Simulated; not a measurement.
# Quasiparticle gap of GaN (honeycomb multilayer), part 2 of 2

Aim: the quasiparticle gap of GaN (honeycomb multilayer), starting from PBE.

PBE, then G0W0 on it, plane waves, PAW. Known limits of the many-body steps: not at the basis limit; coarse mesh for a sheet; no spin-orbit coupling.

So far. Step 2 (The PBE band structure): The gap is indirect, with the least direct gap 0.34 eV higher. Step 3 (G0W0 on the 6×6×1 mesh): The gap on the mesh goes from 2.10 eV to 3.71 eV, a correction of +1.60 eV. Between the two edge states, bare exchange in place of the xc potential would open the gap by 7.74 eV, and correlation takes back 6.14 eV. The start differs from the 2.04 eV found before because this mesh misses an edge.

**3. G0W0 on the 6×6×1 mesh (continued)**

Level of this step: G0W0 on PBE, plane waves, PAW; PAW set soft_1.

Limits: finite bands, cutoff and mesh; coarse mesh for a sheet; no spin-orbit coupling. v1 is the top filled band, c1 the lowest empty one. Levels before and after the correction, in eV, zero at the valence-band top of each column:

```
           conduction bottom  valence top
Kohn-Sham               2.10         0.00
     G0W0               3.71         0.00
```

```
                        level  occupation  energy (eV)
Kohn-Sham             Γ v2-v1           2       -0.278
Kohn-Sham                Γ c1           0        2.104
Kohn-Sham                Γ c2           0        3.699
Kohn-Sham  (0.167 0.167 0) v2           2       -1.672
Kohn-Sham  (0.167 0.167 0) v1           2        0.000
Kohn-Sham  (0.167 0.167 0) c1           0        4.855
Kohn-Sham  (0.167 0.167 0) c2           0        4.861
     G0W0             Γ v2-v1           2       -0.280
     G0W0                Γ c1           0        3.707
     G0W0                Γ c2           0        5.681
     G0W0  (0.167 0.167 0) v2           2       -1.780
     G0W0  (0.167 0.167 0) v1           2        0.000
     G0W0  (0.167 0.167 0) c1           0        6.552
     G0W0  (0.167 0.167 0) c2           0        6.361
```

How the two edges are built up, in eV (the quasiparticle level is the starting level plus Σx plus Σc less Vxc):

```
 run               edge  start      Σx     Σc     Vxc     Z     QP
G0W0        valence top  -5.39  -21.13   3.16  -17.33  0.75  -6.04
G0W0  conduction bottom  -3.29   -9.84  -2.98  -13.77  0.80  -2.33
```

The mesh misses an edge: the PBE gap is 2.10 eV on it and 2.04 eV over path and its own mesh together. Taking the shift of +1.60 eV as rigid gives 3.64 eV for the zone.

**4. What spin-orbit coupling does to the gap**

The many-body steps leave out spin-orbit coupling, so its effect is taken from a two-component run, with twice the bands.

This step: DFT, PBE with spin-orbit coupling, plane waves, PAW; PAW set soft_1.

The input, input.yaml:

```yaml
crystal:
  lattice:
    - [3.2666589808, 0.0, 0.0]
    - [-1.6333294904, 2.8290096629, 0.0]
    - [0.0, 0.0, 28.1]
  atoms:
    - { symbol: Ga, position: [0.3333333333, 0.6666666667, 0.4589576017] }
    - { symbol: "N", position: [0.6666666667, 0.3333333333, 0.456421385] }
    - { symbol: Ga, position: [0.6666666667, 0.3333333333, 0.5410423983] }
    - { symbol: "N", position: [0.3333333333, 0.6666666667, 0.543578615] }
  periodic: [true, true, false]
kpoints:
  mp_grid: { grid: [6, 6, 1] }
  band_path:
    path:
      - [0.0, 0.0, 0.0]
      - [0.5, 0.0, 0.0]
      - [0.3333333333, 0.3333333333, 0.0]
      - [0.2, 0.2, 0.0]
    npoints: 1
hamiltonian:
  xc: pbe
  pseudopotentials: { kind: paw_fr, paw: { folder: soft_1 } }
scf:
  occupations: { method: fixed }
  n_extra_bands: 10
magnetization:
  noncollinear: true
  spin_orbit: true
output:
  eigenvalues: true
```

Launch:

```sh
> dft run input.yaml --threads 4 --pin off --max-ram 17510MiB --backend cpu --events-out ev --progress --plain --runs-dir out
```

Numbers of over 12 decimals in the logs are rounded to 6 here.

Output:

```text
[...]
non-collinear run that drives no moment, with spin-orbit: no starting moment large enough to seed its density (crystal.atoms[].spin), no starting occupations that ask for one, no magnetisation constraint and no magnetic field, so the semilocal B_xc is pinned to zero
Crystal: 4 atoms, lattice volume = 259.684 Å³
Basis set: ecut = 420 eV, 5169 PW (Γ)
Bands: 46, of which v1, the nominal top of the filled ones, is band 36 counted from 1 (35 counted from 0)
Symmetry: 12 space group operations + 12 with time reversal
[...]
k-points: 7 of 36
Projection manifold: j_resolved (fully-relativistic pseudo-atomic orbitals)
[...]
SCF iter   1: F=—  HF=-8339.530292 eV  |F-HF|=—  |Δ(HF+E_count)|=         —  Δρ=7.25e-2  dr2=1.67e1  dr2_m=0.00e0 (ungated)  ethr=3.10e-3  |M|=0.00e0 ∫|m|=0.00e0 μB  |m|>n=0.0e0 m-floor=0.0e0 τ_xc=0.0e0  β_m=0.30  ⟨swp⟩=6.3  Hψ=874  notcnv=0  defer=38
[...]
SCF iter   8: F=-8334.820066 eV  HF=-8334.820066 eV  |F-HF|=2.79e-9  |Δ(HF+E_count)|=   1.50e-7  Δρ=3.38e-6  dr2=2.61e-8  dr2_m=0.00e0 (ungated)  ethr=2.78e-10  |M|=0.00e0 ∫|m|=0.00e0 μB  |m|>n=0.0e0 m-floor=0.0e0 τ_xc=0.0e0  ⟨swp⟩=40.9  Hψ=1442  notcnv=0
SCF 1 converged in 8 iterations: F = -8334.820066 eV  dr2 = 2.61e-8
[...]
SCF converged after 8 iterations
Magnetization: |M| = 0.0000 μB,  M = (+0.0000, +0.0000, +0.0000) μB
Absolute magnetization: 0.0000 μB (∫|m|)
  site 0: m = (+0.0000, +0.0000, +0.0000) μB, |m| = 0.0000 μB  (R = 0.78 Å)
  site 1: m = (+0.0000, +0.0000, +0.0000) μB, |m| = 0.0000 μB  (R = 0.78 Å)
  site 2: m = (+0.0000, +0.0000, +0.0000) μB, |m| = 0.0000 μB  (R = 0.78 Å)
  site 3: m = (+0.0000, +0.0000, +0.0000) μB, |m| = 0.0000 μB  (R = 0.78 Å)
Free energy (F): -8334.820066 eV
[...]
Internal energy: -8334.820066 eV  (E = F + TS)
E sigma→0 (E₀):  -8334.820066 eV
Fermi energy:    -5.395202 eV
[...]
--- Band table (eV; the first three rows and the last of 7) ---
  k-point 0: bands = [... 32 lower, -5.6773, -5.6773, -5.6692, -5.6692, -3.2906, -3.2906, -1.6963 (-1.6963°), -1.6963 (-1.6963°), ... 6 higher]
  k-point 1: bands = [... 32 lower, -6.0804, -6.0804, -5.7248, -5.7248, -1.9290, -1.9290, -1.0090 (-1.0090°), -1.0090 (-1.0090°), ... 6 higher]
  k-point 2: bands = [... 32 lower, -6.8259, -6.8259, -5.4287, -5.4287, -0.9592, -0.9592, -0.4915, -0.4915, ... 6 higher]
  k-point 6: bands = [... 32 lower, -6.0253, -6.0253, -6.0188, -6.0188, 0.6957, 0.6957, 0.6988, 0.6988, ... 6 higher]
  ° read free of the cell's end (the report's vacuum.weakly_bound_levels)
```

Run time: 6 s. Hardware: 4 threads of Arm Neoverse V2, shared host; peak memory 1 GiB; 23 s of CPU time.

Numbers from this step:

- gap: 2.041 eV
- valence top at: k = (0.200, 0.200, 0.000)
- conduction bottom at: Γ
- least direct gap: 2.379 eV
- cell height: 28.10 Å
- thickness between outer atoms: 2.449 Å
- ionisation potential (top face): 5.331 eV
- electron affinity (top face): 3.290 eV

The gap is that of PBE.

With spin-orbit coupling the PBE gap goes from 2.041 eV to 2.041 eV, a change of +0.0003 eV, read at the same corners and edge points and on the mesh. Added to the G0W0 gap, 3.643 eV (3.707 eV on the mesh, less 0.064 eV for edges off it), it gives 3.643 eV.

**5. Results**

```json
{"PBE gap": "2.04 eV, indirect", "G0W0 gap on the mesh": "3.71 eV, from k = (0.167, 0.167, 0.000) to k = Γ", "G0W0 gap over the zone (rigid shift)": "3.64 eV", "with the spin-orbit change": "3.64 eV", "GW settings": "6×6×1 mesh, 309 empty bands, screening to 65 eV, PAW set soft_1 files", "known limits": "not at the basis limit; coarse mesh for a sheet"}
```

**Reading.** G0W0 changes the gap by +1.60 eV, from 2.10 eV to 3.71 eV on the mesh: the valence edge shifts by −0.64 eV and the conduction edge by +0.96 eV on the run's own scale; in a sheet such absolute shifts are far from their band limit. Z is 0.75 and 0.80 at the edges, as usual for well-defined quasiparticles. The GW step took 41 s, about 24 times the 1.7 s of the PBE step. The run is at finite bands, cutoff and mesh; with a second rung (145 bands and 36 eV gave 3.60 eV, 327 bands and 65 eV 3.71 eV), a line in one over the bands estimates the limit at 3.79 eV on this mesh. The mesh in the plane is coarse for a sheet; gap and any exciton binding can still move on denser ones.

[Paths, hosts, dates, memory and timing lines, banners, echoed tables and standing remarks are left out of the program output.]

[Logs are printed without paths, hosts, clocks, repeated set-up lines and the standing remarks that a program may print on its own settings, such as how far it seeks lower states.]

[Runs of the session that timed out or met a known fault of the program may be left out.]

[Cells called generated may have been cut or substituted from an entry of the Crystallography Open Database or the Materials Project.]

[Hosts, paths, dates, database ids (printed as entryN), source tags and the programs' standing remarks are cut or masked in the printed files.]
